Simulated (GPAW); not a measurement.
Computed results, one entry a study.

```json
{"subject": "B/Ag(111): work function by functional and basis", "lattice_ang": [[2.8921, 0.0, 0.0], [1.446, 2.5046, 0.0], [0.0, 0.0, 24.6513]], "atoms": [["Ag", 0.0, 0.0, 0.3245], ["Ag", 0.3333, 0.3333, 0.4203], ["Ag", 0.6667, 0.6667, 0.5176], ["Ag", 0.0, 0.0, 0.617], ["B", 0.3333, 0.3333, 0.6812]], "method": "GPAW, PAW setups; slab in vacuum (and 2 further levels or steps)", "program": "GPAW 26.7.0", "settings_of_one_run": "mode pw, cutoff 500 eV, PBE, k mesh (12, 12), fermi-dirac smearing, smearing width 0.1 eV, nbands 200, dipole on, probe 5.8 Å", "cost": "9 runs, 56 min in all on 1 thread of Arm Neoverse V2, shared host (the runs of this entry)", "notes": "The in-plane lattice was kept as typed, which isn’t the functional’s own and leaves some strain; spin-orbit coupling and temperature are left out.", "results": {"work_function_upper_and_lower_face": "5.593 and 4.398 eV", "dipole_along_the_normal": "-0.0477 e Å"}}
```

[Logs are printed without paths, hosts, clocks, repeated set-up lines and the standing remarks that a program may print on its own settings, such as how far it seeks lower states.]

[Hosts, paths, dates, database ids (printed as entryN), source tags and the programs' standing remarks are cut or masked in the printed files.]
